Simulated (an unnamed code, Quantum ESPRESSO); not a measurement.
# Zr(0001), 4 layers, one monolayer of F on fcc sites: vacuum level and surface dipole, part 4 of 6

Aim: the work function of each face of Zr(0001), 4 layers, one monolayer of F on fcc sites, and how it moves with functional, pseudopotentials and boundary condition.

Quantum ESPRESSO 7.5; plane-wave DFT, PBE, GBRV ultrasoft pseudopotentials; geometry and cross-check by the unnamed code with PAW datasets.

So far. Step 8 (Ground state: open boundaries by the effective …): The upper level is 4.102 eV against 4.103 eV from the periodic run.

### Step 9. SCF with pw.x: Wu-Cohen, GBRV ultrasoft

Next, another level on the same atoms.

Level of this step: plane-wave DFT, Wu-Cohen, GBRV ultrasoft pseudopotentials made under PBE (Quantum ESPRESSO 7.5). input_dft overrides the functional of the files.

gbrv-wc.in reads:

```
&control
  prefix = 'gbrv-wc'
  outdir = './out'
  pseudo_dir = './pseudo'
  calculation = 'scf'
  tprnfor = .true.
/
&system
  ibrav = 0
  nat = 5
  ntyp = 2
  ecutwfc = 40
  ecutrho = 200
  input_dft = 'wc'
  occupations = 'smearing'
  smearing = 'mv'
  degauss = 0.02
  assume_isolated = 'esm'
  esm_bc = 'bc1'
/
&electrons
  conv_thr = 1e-07
  mixing_beta = 0.4
  electron_maxstep = 120
  mixing_mode = 'local-TF'
/
ATOMIC_SPECIES
  Zr  91.2240  zr_pbe_v1.uspp.F.UPF
  F   18.9984  f_pbe_v1.4.uspp.F.UPF
CELL_PARAMETERS angstrom
  3.22999999998630 0.00000000000000 0.00000000000000
  1.61499999999315 2.79726205421187 0.00000000000000
  0.00000000000000 0.00000000000000 26.71808500000000
ATOMIC_POSITIONS crystal
  Zr  0.666666666667 0.666666666667 -0.169476496463
  Zr  -0.000000000000 -0.000000000000 -0.073186099863
  Zr  0.666666666667 0.666666666667 0.026438866269
  Zr  -0.000000000000 -0.000000000000 0.119739589995
  F   0.333333333333 0.333333333333 0.169476496463
K_POINTS automatic
  12 12 1 0 0 0
```

On the command line:

```
$ OMP_NUM_THREADS=1 mpirun -n 4 pw.x -nk 4 -in gbrv-wc.in > gbrv-wc.out
```

The log of the run:

```text
[banner, memory and clock lines left out]
Program PWSCF v.7.5 starts
[citation notice left out]

[...]
Message from routine setup:
[...]
bravais-lattice index     =            0
     lattice parameter (alat)  =       6.1038  a.u.
     unit-cell volume          =    1629.0620 (a.u.)^3
     number of atoms/cell      =            5
     number of atomic types    =            2
     number of electrons       =        55.00
     number of Kohn-Sham states=           34
     kinetic-energy cutoff     =      40.0000  Ry
     charge density cutoff     =     200.0000  Ry
     scf convergence threshold =      1.0E-07
     mixing beta               =       0.4000
     number of iterations used =            8  local-TF  mixing
     Exchange-correlation= WC
                           (   1   4  11   4   0   0   0)

     Effective Screening Medium Method
     Boundary Conditions: Vacuum-Slab-Vacuum
     total charge in unit cell        =   0.0000
     grid points for fit at edges     =        4

[...]
PseudoPot. # 1 for Zr read from file:
     ./pseudo/zr_pbe_v1.uspp.F.UPF
     Pseudo is Ultrasoft + core correction, Zval = 12.0
     Generated by new atomic code, or converted to UPF format
     Using radial grid of  887 points,  6 beta functions with:
                l(1) =   0
                l(2) =   0
                l(3) =   1
                l(4) =   1
                l(5) =   2
                l(6) =   2
     Q(r) pseudized with  6 coefficients,  rinner =    1.200   1.200   1.200
                                                       1.200   1.200

     PseudoPot. # 2 for F  read from file:
     ./pseudo/f_pbe_v1.4.uspp.F.UPF
     Pseudo is Ultrasoft, Zval =  7.0
     Generated by new atomic code, or converted to UPF format
     Using radial grid of  799 points,  4 beta functions with:
                l(1) =   0
                l(2) =   0
                l(3) =   1
                l(4) =   1
     Q(r) pseudized with  8 coefficients,  rinner =    0.950   0.950   0.950

     atomic species   valence    mass     pseudopotential
     Zr               12.00    91.22400     Zr( 1.00)
     F                 7.00    18.99840     F ( 1.00)

      6 Sym. Ops. (no inversion) found

[...]
number of k points=    19  Marzari-Vanderbilt smearing, width (Ry)=  0.0200
[...]
Dense  grid:    77813 G-vectors     FFT dimensions: (  27,  27, 240)

     Smooth grid:    55835 G-vectors     FFT dimensions: (  25,  25, 216)

     Initial potential from superposition of free atoms

     starting charge      54.9914, renormalised to      55.0000

     negative rho (up, down):  2.340E-01 0.000E+00
     Starting wfcs are   56 randomized atomic wfcs

     Self-consistent Calculation

     iteration #  1     ecut=    40.00 Ry     beta= 0.40
     Davidson diagonalization with overlap
     ethr =  1.00E-02,  avg # of iterations =  1.1

     negative rho (up, down):  2.330E-01 0.000E+00

     total energy              =    -444.87839583 Ry
     estimated scf accuracy    <       2.65807776 Ry

     iteration #  2     ecut=    40.00 Ry     beta= 0.40
[...]
negative rho (up, down):  2.324E-01 0.000E+00

[...]
total energy              =    -444.88054915 Ry
     estimated scf accuracy    <       0.59565573 Ry

     iteration #  3     ecut=    40.00 Ry     beta= 0.40
[...]
negative rho (up, down):  2.339E-01 0.000E+00

[...]
total energy              =    -444.89062194 Ry
     estimated scf accuracy    <       0.17775017 Ry

     iteration #  4     ecut=    40.00 Ry     beta= 0.40
[...]
negative rho (up, down):  2.341E-01 0.000E+00

[...]
total energy              =    -444.94800179 Ry
     estimated scf accuracy    <       0.16804300 Ry

     iteration #  5     ecut=    40.00 Ry     beta= 0.40
[...]
negative rho (up, down):  2.364E-01 0.000E+00

[...]
total energy              =    -444.93733546 Ry
     estimated scf accuracy    <       0.08153444 Ry

     iteration #  6     ecut=    40.00 Ry     beta= 0.40
[...]
c_bands:  2 eigenvalues not converged
[...]
negative rho (up, down):  2.353E-01 0.000E+00

[...]
total energy              =    -444.94592256 Ry
     estimated scf accuracy    <       0.11090354 Ry

[...]
iteration # 35     ecut=    40.00 Ry     beta= 0.40
[...]
c_bands:  1 eigenvalues not converged
[...]
negative rho (up, down):  2.379E-01 0.000E+00

[...]
total energy              =    -444.95371745 Ry
     estimated scf accuracy    <       0.00000060 Ry

     iteration # 36     ecut=    40.00 Ry     beta= 0.40
[...]
c_bands:  1 eigenvalues not converged
[...]
negative rho (up, down):  2.379E-01 0.000E+00

[...]
total energy              =    -444.95372188 Ry
     estimated scf accuracy    <       0.00000015 Ry

     iteration # 37     ecut=    40.00 Ry     beta= 0.40
[...]
c_bands:  1 eigenvalues not converged
[...]
negative rho (up, down):  2.380E-01 0.000E+00

[...]
total energy              =    -444.95370335 Ry
     estimated scf accuracy    <       0.00000014 Ry

     iteration # 38     ecut=    40.00 Ry     beta= 0.40
[...]
c_bands:  1 eigenvalues not converged
[...]
negative rho (up, down):  2.380E-01 0.000E+00

[...]
End of self-consistent calculation

          k = 0.0000 0.0000 0.0000 (  6965 PWs)   bands (ev):

   -53.4749 -53.1248 -52.7800 -52.6864 -32.1088 -31.4047 -31.1362 -31.1362
   -30.9530 -30.7731 -30.7731 -30.5750 -30.4755 -30.4755 -30.3853 -30.3853
   -29.1797 -11.6627 -11.1345 -11.1345  -9.3253  -8.2896  -7.3625  -6.2825
    -4.3288  -3.8317  -3.5420  -3.4119  -3.4112  -3.3433  -3.3428  -3.2599
    -3.1093  -3.1092

          k = 0.0000 0.0962 0.0000 (  6947 PWs)   bands (ev):

   -53.4686 -53.1190 -52.7740 -52.6814 -32.0904 -31.3940 -31.2226 -31.1482
   -30.9414 -30.8169 -30.7844 -30.5786 -30.5122 -30.4871 -30.4306 -30.3949
   -29.1660 -11.6122 -11.2065 -11.1365  -9.1367  -8.1083  -7.1745  -6.1645
    -4.4243  -3.9426  -3.8206  -3.6562  -3.5317  -3.2847  -3.1878  -3.1713
    -3.1117  -2.9830

[...]
the Fermi energy is    -4.1964 ev

!    total energy              =    -444.95369283 Ry
     estimated scf accuracy    <       0.00000004 Ry
     smearing contrib. (-TS)   =      -0.00154220 Ry
     internal energy E=F+TS    =    -444.95215063 Ry

     The total energy is F=E-TS. E is the sum of the following terms:
     one-electron contribution =    8203.77914511 Ry
     hartree contribution      =   -4114.19710591 Ry
     xc contribution           =     -79.89157478 Ry
     ewald contribution        =   -4454.64261505 Ry

     convergence has been achieved in  38 iterations

     negative rho (up, down):  2.380E-01 0.000E+00

     Forces acting on atoms (cartesian axes, Ry/au):

     atom    1 type  1   force =     0.00000000    0.00000000    0.02714044
     atom    2 type  1   force =    -0.00000000   -0.00000000   -0.02000767
     atom    3 type  1   force =    -0.00000000   -0.00000000    0.00141878
     atom    4 type  1   force =     0.00000000    0.00000000    0.00229467
     atom    5 type  2   force =    -0.00000000   -0.00000000   -0.01067486

     Total force =     0.035470     Total SCF correction =     0.001242

[...]
```

Numbers from this step:

```
free energy                                                    : -6053.9034 eV
Fermi energy                                                   : -4.196 eV
vacuum line at the lower end of the cell, over the Fermi level : 4.240 eV
vacuum line at the upper end of the cell, over the Fermi level : 4.153 eV
```

The potential energy, planar mean oscillates, so the rows of the table below give means over windows of 1 Å about each position, cut where the curve ends. Its maxima inside the range that stand out by 2 % of the span (Å: eV): -3.2: 0.00430, -0.7: 0.254, 1.9: -0.414, 4.1: -6.50. Its minima: -4.6: -26.7, -2.0: -26.4, 0.7: -26.4, 3.2: -27.0, 4.5: -7.44.

Electrostatic potential energy of an electron; zero at the Fermi level. Table of potential energy, planar mean by z; means over each step:

z (Å), potential energy, planar mean (eV) and a bar from the least value:
```
      -13        4.2 ##############################
      -12        4.2 ##############################
      -11        4.2 ##############################
      -10        4.2 ##############################
       -9        4.2 ##############################
       -8        4.2 ##############################
       -7        3.9 ##############################
       -6        1.5 ###########################
       -5      -14.9 ########
       -4      -13.1 ##########
       -3       -2.8 ######################
       -2      -21.4 
       -1       -3.9 #####################
        0       -8.8 ###############
        1      -18.3 ####
        2       -2.1 #######################
        3      -20.3 #
        4      -10.3 #############
        5       -0.6 ########################
        6        4.0 ##############################
        7        4.1 ##############################
        8        4.2 ##############################
        9        4.2 ##############################
       10        4.2 ##############################
       11        4.2 ##############################
       12        4.2 ##############################
       13        4.2 ##############################
```

The upper face goes from 4.102 eV (PBE, GBRV) to 4.153 eV, a change of +0.051 eV.

[end of part 4 of 6]

[Logs are printed without paths, hosts, clocks, repeated set-up lines and the standing remarks that a program may print on its own settings, such as how far it seeks lower states.]

[Hosts, paths, dates, database ids (printed as entryN), source tags and the programs' standing remarks are cut or masked in the printed files.]

[Maps of the electrostatic potential energy from the unnamed code leave out the sawtooth potential of an applied field or a dipole correction, so their vacuum need not be flat; planar profiles and work functions include it.]
